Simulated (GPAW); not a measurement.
# Magnetic state of free-standing triangular Fe monolayer, spacing 2.822 A from several starts

A self-consistent run ends on one state, which hangs on the start. Several orders of free-standing triangular Fe monolayer, spacing 2.822 A are started in GPAW and their energies compared.

Program: GPAW 26.7.0. Level of theory: LDA; plane waves with GPAW's PAW setups, scalar-relativistic. Results are calculated unless marked as measured.

## (1) Starting point

The cell holds 1 atom: 1 Fe. Cell: a = 2.822 Å, b = 2.822 Å, c = 14.000 Å, α = 90.0°, β = 90.0°, γ = 120.0°. model lattice. Vacuum lies along c.

The settings of this session are not all sound (see the inputs), so it shows what such settings give, not the properties of the crystal.

## (2) Order 1, typed as ferro +

The parallel start comes first: it fits the smallest cell, keeps the most symmetry and shows whether parallel moments form.

Input file order1.py:

```python
import json
import numpy as np
from ase import Atoms
from ase.parallel import paropen, parprint
from gpaw import GPAW

atoms = Atoms(['Fe'],
    cell=[[2.822, 0.0, 0.0],
         [-1.411, 2.443924, 0.0],
         [0.0, 0.0, 14.0]],
    scaled_positions=[[0.0, 0.0, 0.5]],
    pbc=True,
    magmoms=[2.8])
atoms.calc = GPAW(mode={'name': 'pw', 'ecut': 280.0},
    xc='LDA',
    kpts={'size': (12, 12, 1), 'gamma': True},
    occupations={'name': 'fermi-dirac', 'width': 0.15},
    convergence={'density': 0.0001, 'energy': 1e-05},
    maxiter=200,
    symmetry={'tolerance': 1e-4},
    txt='order1.txt')
e = atoms.get_potential_energy(force_consistent=True)
res = {'free_energy': e, 'energy_sigma0': atoms.get_potential_energy(), 'fermi_energy': atoms.calc.get_fermi_level()}
res['moments'] = atoms.get_magnetic_moments().tolist()
res['total'] = atoms.get_magnetic_moment()
parprint('site moments (muB):', np.round(res['moments'], 3))
parprint(f"total moment: {res['total']:.3f} muB")
parprint(f'free energy: {e:.6f} eV')
atoms.calc.write('order1.gpw')
with paropen('results.json', 'w') as f:
    json.dump(res, f)
```

Started as:

```console
$ OMP_NUM_THREADS=1 python3 order1.py > order1.log
```

Numbers of over 12 decimals in the logs are rounded to 6 here.

The log of the run:

```text
site moments (muB): [2.978]
total moment: 3.195 muB
free energy: -7.063637 eV

--- order1.txt ---
Input parameters:
  mode=PW(ecut=280.0),
  convergence={'density': 0.0001, 'energy': 1e-05},
  kpts=MonkhorstPack(size=(12, 12, 1), gamma=True),
  maxiter=200,
  occupations=Occupations(name='fermi-dirac', width=0.15),
  symmetry=Symmetry(tolerance=0.0001),
  xc=XC(name='LDA')

Diagonalizing LCAO Hamiltonian
Converting LCAO to pw mode

       Fe

Atoms  # Å, Bohr magnetons
|   | symbol |        x |        y |        z |    initial magnetic moments |
|---|--------|----------|----------|----------|-----------------------------|
| 0 |     Fe | 0.000000 | 0.000000 | 7.000000 | ( 0.0000,  0.0000,  2.8000) |

Unit cell  # Å
| periodic |         x |        y |         z |   lengths |     angles |
|----------|-----------|----------|-----------|-----------|------------|
|      yes |  2.822000 | 0.000000 |  0.000000 |  2.822000 |  90.000000 |
|      yes | -1.411000 | 2.443924 |  0.000000 |  2.822000 |  90.000000 |
|      yes |  0.000000 | 0.000000 | 14.000000 | 14.000000 | 119.999997 |

Number of symmetries: 24

BZ-sampling:
  Number of BZ points: 144
  Number of IBZ points: 19

  Monkhorst-Pack size: [12, 12, 1]
  Monkhorst-Pack shift: [0.041667, 0.041667, 0.0]

K-points  # in reciprocal-cell coordinates
|     |                                coordinates |     weight |
|-----|--------------------------------------------|------------|
|   0 | ( -0.00000000,  -0.00000000,   0.00000000) | 0.00694444 |
|   1 | (  0.08333333,  -0.00000000,   0.00000000) | 0.04166667 |
|   2 | (  0.16666667,  -0.08333333,   0.00000000) | 0.04166667 |
|   3 | (  0.16666667,  -0.00000000,   0.00000000) | 0.04166667 |
|   4 | (  0.25000000,  -0.08333333,   0.00000000) | 0.08333333 |
|   5 | (  0.25000000,  -0.00000000,   0.00000000) | 0.04166667 |
|   6 | (  0.33333333,  -0.16666667,   0.00000000) | 0.04166667 |
|   7 | (  0.33333333,  -0.08333333,   0.00000000) | 0.08333333 |
|   8 | (  0.33333333,  -0.00000000,   0.00000000) | 0.04166667 |
|   9 | (  0.33333333,   0.33333333,   0.00000000) | 0.01388889 |
| ... |                                            |            |
|  18 | (  0.50000000,   0.50000000,   0.00000000) | 0.02083333 |

Plane wave coefficients: 1042
Cutoff: 280.0 eV

Spin-components: 2 (collinear spins)
Bands:           9
Projectors:      6
Spin-degeneracy: 1
Datatype:        complex128

Parallelization:
  kpt:    1
  domain: 1
  band:   1

Density:
  Valence electrons: 8.0
  Components: 2
  Grid points: [12 12 56]
  Charge: 0.0  # |e|

Potential:
  Grid points: [12 12 56]

species:
  Fe:
    name:    Iron
    Z:       26.0
    valence: 8
    core:    18
    charge:  0.0  # [|e|]
    compensation charges:
      type: gauss
      rc: 0.33  # [Å]
      lmax: 2
    cutoffs:
      filter: 2.06  # [Å]
      core: 2.67  # [Å]
    projectors
    | kind |    occ | energy [eV] | rcut [Å] |
    |------|--------|-------------|----------|
    |   4s |  2.000 |      -5.481 |    1.164 |
    |   4p |  0.000 |      -1.431 |    1.058 |
    |   3d |  6.000 |      -7.753 |    1.058 |
    |    s |        |      21.730 |    1.164 |
    |    p |        |      25.780 |    1.058 |
    |    d |        |      19.459 |    1.058 |

    Using partial waves for Fe as LCAO basis

Reference energy: -34557.939371  # eV

eigensolver:
  PPCG
  Converge bands: occupied
  niter=2

density mixing:
  MSR1-Mixer
  Pratt-step length: 0.05
  Maximum mixing coefficient: 0.75
  Old densities: 10
  SVD Regularization: 0.005
  Good broyden scale: 1.0
  Trust region scale: 1.0
  Backstep threshold: 4.0
  History deletion threshold: 6.0
  Fourier metric: weight=20.0, sigma=0.015

occupation numbers:
  Fermi-Dirac:
    width: 0.1500  # eV

poisson solver:
  ecut: 2240.0  # eV

xc functional:
  name: None

convergence criteria:
- Maximum integral of absolute [dens]ity change: 0.0001 electrons / valence electron
- Maximum [total energy] change in last 3 cyles: 1e-05 eV / valence electron
- Maximum integral of absolute [eigenst]ate change: 4e-08 eV^2 / valence electron
maximum number of iterations: 200

SCF iterations
|iter     |      energy | eigst |  dens |  magmom |
|---------|-------------|-------|-------|---------|
|iter:   1|       0s |   -7.262558 | -0.00 |       |  +2.8044|
|iter:   2|       1s |   -7.137115 | -1.62 | -0.73 |  +2.8139|
|iter:   3|       1s |   -6.947699 | -1.27 | -0.78 |  +2.9549|
|iter:   4|       1s |   -6.959673 | -2.08 | -1.15 |  +3.0863|
|iter:   5|       1s |   -6.969224 | -2.74 | -1.53 |  +3.1644|
|iter:   6|       1s |   -6.971382 | -3.09 | -1.93 |  +3.1999|
|iter:   7|       2s |   -6.971449 | -4.00 | -2.63 |  +3.1974|
|iter:   8|       2s |   -6.971486 | -4.46 | -2.82 |  +3.1953|
|iter:   9|       2s |   -6.971487c| -5.03 | -3.47 |  +3.1950|
|iter:  10|       2s |   -6.971488c| -5.43 | -4.30c|  +3.1949|
|iter:  11|       2s |   -6.971487c| -5.89 | -4.37c|  +3.1949|
|iter:  12|       3s |   -6.971487c| -6.27 | -4.97c|  +3.1948|
|iter:  13|       3s |   -6.971487c| -6.65 | -5.30c|  +3.1948|
|iter:  14|       3s |   -6.971487c| -7.01 | -5.72c|  +3.1948|
|iter:  15|       3s |   -6.971487c| -7.35 | -5.72c|  +3.1948|
|iter:  16|       3s |   -6.971487c| -7.61c| -6.04c|  +3.1948|

Converged in 16 steps
Energy contributions relative to reference atoms: (reference = -34557.939371)

Energy contributions:
  Kinetic:           8.289547
  Coulomb:          -7.399743
  Zero:              0.238514
  External:          0.000000
  Xc:               -8.007656
  Entropy:          -0.184300
  Spinorbit:         0.000000
  ----------------------------
  Free energy:      -7.063637
  Extrapolated:     -6.971487

dipole moment: (-3.435597, -5.950630, -0.000071)  # |e|*Ang

Total magnetic moment: (0.000000, 0.000000, 3.194844)

Local magnetic moments
|        x |        y |        z |
|----------|----------|----------|
| 0.000000 | 0.000000 | 2.977988 |  # Fe   0

Fermi level: -2.677
Eigenvalues  # (at kpt = [-0.000, -0.000, 0.000])
| band index |      eig [eV] | occ [0-1] |      eig [eV] | occ [0-1] |
|------------|---------------|-----------|---------------|-----------|
|          0 |        -7.924 |     1.000 |        -7.170 |     1.000 |
|          1 |        -5.457 |     1.000 |        -2.876 |     0.791 |
|          2 |        -4.990 |     1.000 |        -2.363 |     0.110 |
|          3 |        -4.990 |     1.000 |        -2.362 |     0.110 |
|          4 |        -4.469 |     1.000 |        -2.013 |     0.012 |
|          5 |        -4.469 |     1.000 |        -1.556 |     0.001 |
|          6 |        -2.353 |     0.104 |        -1.556 |     0.001 |
|          7 |         1.354 |     0.000 |         1.474 |     0.000 |
|          8 |         2.482 |     0.000 |         2.535 |     0.000 |

No gap
No difference between direct/indirect transitions
```

Run time: 4.4 s. Hardware: 1 MPI rank of AMD EPYC 9R45, shared host; peak memory 0.14 GiB.

Read from the output:

```yaml
magnetization: 3.195 μB
final_state: ferromagnetic
largest_moment: 2.978 μB
```

After 16 cycles the largest moment stands at 2.98 μB.

## (3) Run 2 (antiferro q=(0,1/2,0) +-)

An opposed order shows whether the pairs that it reverses prefer unlike signs.

This order needs a doubled cell of 2 atoms. Its mesh is chosen so that both cells sample the same points.

order2.py is the script of step 2 with these lines changed:

```diff
@@ -6,12 +6,13 @@
 
-atoms = Atoms(['Fe'],
+atoms = Atoms(['Fe', 'Fe'],
     cell=[[2.822, 0.0, 0.0],
-         [-1.411, 2.443924, 0.0],
+         [-2.822, 4.887848, 0.0],
          [0.0, 0.0, 14.0]],
-    scaled_positions=[[0.0, 0.0, 0.5]],
+    scaled_positions=[[0.0, 0.0, 0.5],
+         [0.0, 0.5, 0.5]],
     pbc=True,
-    magmoms=[2.8])
+    magmoms=[2.8, -2.8])
 atoms.calc = GPAW(mode={'name': 'pw', 'ecut': 280.0},
     xc='LDA',
-    kpts={'size': (12, 12, 1), 'gamma': True},
+    kpts={'size': (12, 6, 1), 'gamma': True},
     occupations={'name': 'fermi-dirac', 'width': 0.15},
@@ -20,3 +21,3 @@
     symmetry={'tolerance': 1e-4},
-    txt='order1.txt')
+    txt='order2.txt')
 e = atoms.get_potential_energy(force_consistent=True)
@@ -28,3 +29,3 @@
 parprint(f'free energy: {e:.6f} eV')
-atoms.calc.write('order1.gpw')
+atoms.calc.write('order2.gpw')
 with paropen('results.json', 'w') as f:
```

Started as:

```console
$ OMP_NUM_THREADS=1 python3 order2.py > order2.log
```

The log of the run:

```text
site moments (muB): [ 2.868 -2.868]
total moment: 0.000 muB
free energy: -13.863453 eV

--- order2.txt ---
Input parameters:
  mode=PW(ecut=280.0),
  convergence={'density': 0.0001, 'energy': 1e-05},
  kpts=MonkhorstPack(size=(12, 6, 1), gamma=True),
  maxiter=200,
  occupations=Occupations(name='fermi-dirac', width=0.15),
  symmetry=Symmetry(tolerance=0.0001),
  xc=XC(name='LDA')

Diagonalizing LCAO Hamiltonian
Converting LCAO to pw mode

         Fe
          Fe

Atoms  # Å, Bohr magnetons
|   | symbol |         x |        y |        z |    initial magnetic moments |
|---|--------|-----------|----------|----------|-----------------------------|
| 0 |     Fe |  0.000000 | 0.000000 | 7.000000 | ( 0.0000,  0.0000,  2.8000) |
| 1 |     Fe | -1.411000 | 2.443924 | 7.000000 | ( 0.0000,  0.0000, -2.8000) |

Unit cell  # Å
| periodic |         x |        y |         z |   lengths |     angles |
|----------|-----------|----------|-----------|-----------|------------|
|      yes |  2.822000 | 0.000000 |  0.000000 |  2.822000 |  90.000000 |
|      yes | -2.822000 | 4.887848 |  0.000000 |  5.644001 |  90.000000 |
|      yes |  0.000000 | 0.000000 | 14.000000 | 14.000000 | 119.999997 |

Number of symmetries: 4

BZ-sampling:
  Number of BZ points: 72
  Number of IBZ points: 38

  Monkhorst-Pack size: [12, 6, 1]
  Monkhorst-Pack shift: [0.041667, 0.083333, 0.0]

Plane wave coefficients: 2068
Cutoff: 280.0 eV

Spin-components: 2 (collinear spins)
Bands:           14
Projectors:      12
Spin-degeneracy: 1
Datatype:        complex128

Parallelization:
  kpt:    1
  domain: 1
  band:   1

Density:
  Valence electrons: 16.0
  Components: 2
  Grid points: [12 24 56]
  Charge: 0.0  # |e|

Potential:
  Grid points: [12 24 56]

[... setups left out ...]
Reference energy: -69115.878741  # eV

eigensolver:
  PPCG
  Converge bands: occupied
  niter=2

density mixing:
  MSR1-Mixer
  Pratt-step length: 0.05
  Maximum mixing coefficient: 0.75
  Old densities: 10
  SVD Regularization: 0.005
  Good broyden scale: 1.0
  Trust region scale: 1.0
  Backstep threshold: 4.0
  History deletion threshold: 6.0
  Fourier metric: weight=20.0, sigma=0.015

occupation numbers:
  Fermi-Dirac:
    width: 0.1500  # eV

poisson solver:
  ecut: 2240.0  # eV

xc functional:
  name: None

convergence criteria:
- Maximum integral of absolute [dens]ity change: 0.0001 electrons / valence electron
- Maximum [total energy] change in last 3 cyles: 1e-05 eV / valence electron
- Maximum integral of absolute [eigenst]ate change: 4e-08 eV^2 / valence electron
maximum number of iterations: 200

SCF iterations
|iter     |      energy | eigst |  dens |  magmom |
|---------|-------------|-------|-------|---------|
|iter:   1|       0s |  -14.184804 | -0.02 |       |  +0.0000|
|iter:   2|       1s |  -13.953054 | -1.45 | -0.75 |  +0.0000|
|iter:   3|       3s |  -13.583508 | -1.08 | -0.81 |  -0.0000|
|iter:   4|       4s |  -13.585145 | -1.94 | -1.19 |  +0.0000|
|iter:   5|       5s |  -13.601025 | -2.45 | -1.51 |  -0.0000|
|iter:   6|       6s |  -13.608972 | -2.96 | -1.86 |  +0.0000|
|iter:   7|       7s |  -13.609832 | -3.67 | -2.59 |  -0.0000|
|iter:   8|       8s |  -13.609946 | -4.00 | -2.69 |  +0.0000|
|iter:   9|       9s |  -13.609985c| -4.61 | -3.28 |  -0.0000|
|iter:  10|      10s |  -13.609995c| -5.07 | -3.54 |  +0.0001|
|iter:  11|      11s |  -13.610013c| -5.51 | -3.16 |  -0.0000|
|iter:  12|      12s |  -13.610036c| -5.91 | -4.08c|  -0.0000|
|iter:  13|      13s |  -13.610039c| -6.32 | -4.43c|  -0.0000|
|iter:  14|      14s |  -13.610044c| -6.65 | -4.41c|  -0.0000|
|iter:  15|      15s |  -13.610045c| -7.03 | -5.15c|  +0.0000|
|iter:  16|      16s |  -13.610047c| -7.31 | -5.18c|  +0.0000|
|iter:  17|      17s |  -13.610047c| -7.58c| -5.15c|  +0.0000|

Converged in 17 steps
Energy contributions relative to reference atoms: (reference = -69115.878741)

Energy contributions:
  Kinetic:          14.783198
  Coulomb:         -13.293746
  Zero:              0.476458
  External:          0.000000
  Xc:              -15.322551
  Entropy:          -0.506812
  Spinorbit:         0.000000
  ----------------------------
  Free energy:     -13.863453
  Extrapolated:    -13.610047

dipole moment: (-6.881975, -11.919981, -0.000140)  # |e|*Ang

Total magnetic moment: (0.000000, 0.000000, 0.000001)

Local magnetic moments
|        x |        y |         z |
|----------|----------|-----------|
| 0.000000 | 0.000000 |  2.868305 |  # Fe   0
| 0.000000 | 0.000000 | -2.868304 |  # Fe   1

Fermi level: -2.640
Eigenvalues  # (at kpt = [-0.000, 0.000, 0.000])
| band index |      eig [eV] | occ [0-1] |      eig [eV] | occ [0-1] |
|------------|---------------|-----------|---------------|-----------|
|          0 |        -7.602 |     1.000 |        -7.602 |     1.000 |
|          1 |        -5.795 |     1.000 |        -5.795 |     1.000 |
|          2 |        -5.364 |     1.000 |        -5.364 |     1.000 |
|          3 |        -5.290 |     1.000 |        -5.290 |     1.000 |
|          4 |        -4.578 |     1.000 |        -4.578 |     1.000 |
|          5 |        -4.555 |     1.000 |        -4.555 |     1.000 |
|          6 |        -3.239 |     0.982 |        -3.239 |     0.982 |
|          7 |        -2.512 |     0.298 |        -2.512 |     0.298 |
|          8 |        -2.388 |     0.157 |        -2.388 |     0.157 |
|          9 |        -2.200 |     0.050 |        -2.200 |     0.050 |
|         10 |        -1.813 |     0.004 |        -1.813 |     0.004 |
|         11 |        -1.669 |     0.002 |        -1.669 |     0.002 |
|         12 |        -1.306 |     0.000 |        -1.306 |     0.000 |
|         13 |         1.422 |     0.000 |         1.422 |     0.000 |

No gap
No difference between direct/indirect transitions
```

It took 20 s on 1 MPI rank; peak memory 0.21 GiB.

This step gave:

| Quantity | Value |
| --- | --- |
| magnetization | 0 μB |
| final state | antiferromagnetic |
| largest moment | 2.868 μB |

It lies 132 meV a seeded atom over the first start, and its largest moment is 2.87 μB against 2.98 μB.

## (4) Run 3 (no spin polarisation)

This run holds no moments, which gives a state to set the others against.

Input file nospin.py:

```python
import json
import numpy as np
from ase import Atoms
from ase.parallel import paropen, parprint
from gpaw import GPAW

atoms = Atoms(['Fe'],
    cell=[[2.822, 0.0, 0.0],
         [-1.411, 2.443924, 0.0],
         [0.0, 0.0, 14.0]],
    scaled_positions=[[0.0, 0.0, 0.5]],
    pbc=True)
atoms.calc = GPAW(mode={'name': 'pw', 'ecut': 280.0},
    xc='LDA',
    kpts={'size': (12, 12, 1), 'gamma': True},
    occupations={'name': 'fermi-dirac', 'width': 0.15},
    convergence={'density': 0.0001, 'energy': 1e-05},
    maxiter=200,
    symmetry={'tolerance': 1e-4},
    txt='nospin.txt')
e = atoms.get_potential_energy(force_consistent=True)
res = {'free_energy': e, 'energy_sigma0': atoms.get_potential_energy(), 'fermi_energy': atoms.calc.get_fermi_level()}
parprint(f'free energy: {e:.6f} eV')
atoms.calc.write('nospin.gpw')
with paropen('results.json', 'w') as f:
    json.dump(res, f)
```

Started as:

```console
$ OMP_NUM_THREADS=1 python3 nospin.py > nospin.log
```

The log of the run:

```text
free energy: -6.012003 eV

--- nospin.txt ---
Input parameters:
  mode=PW(ecut=280.0),
  convergence={'density': 0.0001, 'energy': 1e-05},
  kpts=MonkhorstPack(size=(12, 12, 1), gamma=True),
  maxiter=200,
  occupations=Occupations(name='fermi-dirac', width=0.15),
  symmetry=Symmetry(tolerance=0.0001),
  xc=XC(name='LDA')

Diagonalizing LCAO Hamiltonian
Converting LCAO to pw mode

       Fe

Atoms  # Å, Bohr magnetons
[...]
|------------|---------------|-----------|
|          0 |        -7.614 |     2.000 |
|          1 |        -4.175 |     1.979 |
|          2 |        -3.992 |     1.932 |
|          3 |        -3.992 |     1.932 |
|          4 |        -3.156 |     0.195 |
|          5 |        -3.156 |     0.195 |
|          6 |        -2.177 |     0.000 |
|          7 |         1.441 |     0.000 |
|          8 |         2.554 |     0.000 |

No gap
No difference between direct/indirect transitions


[key lines of the parts left out:]
Free energy:      -6.012003
Converged in 16 steps
dipole moment: (-3.437948, -5.954702, -0.000071)  # |e|*Ang
Fermi level: -3.491
```

Elapsed: 3 s, on 1 MPI rank; peak memory 0.13 GiB.

Numbers from this step:

```yaml
final_state: non-magnetic (no spin polarisation)
```

It lies 1052 meV a seeded atom over the first start.

## (5) The states side by side

These are free energies at a smearing of 0.15 eV, so its entropy term is in the differences. They are divided by the number of seeded atoms, so that cells of unlike size compare. Wavevectors q in the names are fractions of the reciprocal vectors of the first run's cell.

Orders:

```
                   start        final state  typed order kept  energy over the lowest (meV a seeded atom)  largest site moment (μB)  net moment (μB a primitive cell)  mesh matched  CPU time (s)
                 ferro +      ferromagnetic               yes                                           0                     2.978                             3.195           yes          4.33
antiferro q=(0,1/2,0) +-  antiferromagnetic               yes                                       131.9                     2.868                                 0           yes         19.58
    no spin polarisation       non-magnetic                 -                                        1052                         0                                 0           yes          2.91
```

## (6) What came out

| Quantity | Value |
| --- | --- |
| lowest state found | ferromagnetic (typed ferro +) |
| largest site moment | 2.98 μB |
| next state | antiferromagnetic, 132 meV a seeded atom higher |
| energy gained by spin polarisation | 1052 meV a seeded atom |

What this shows: The lowest state found is ferromagnetic, reached from the start ferro +, with moments up to 2.98 μB. The next state costs 132 meV a seeded atom. This is the lowest of 3 finished starts, no proof of the ground state.

[Logs and program files are shortened in this print: banners, set-up blocks, solver, clock and traceback lines can be left out without a mark of their own.]

[Logs are printed without paths, hosts, clocks, repeated set-up lines and the standing remarks that a program may print on its own settings, such as how far it seeks lower states.]

[Hosts, paths, dates, database ids (printed as entryN), source tags and the programs' standing remarks are cut or masked in the printed files.]

[Where a cell is said to come from a database of computed structures, the database is the Materials Project.]
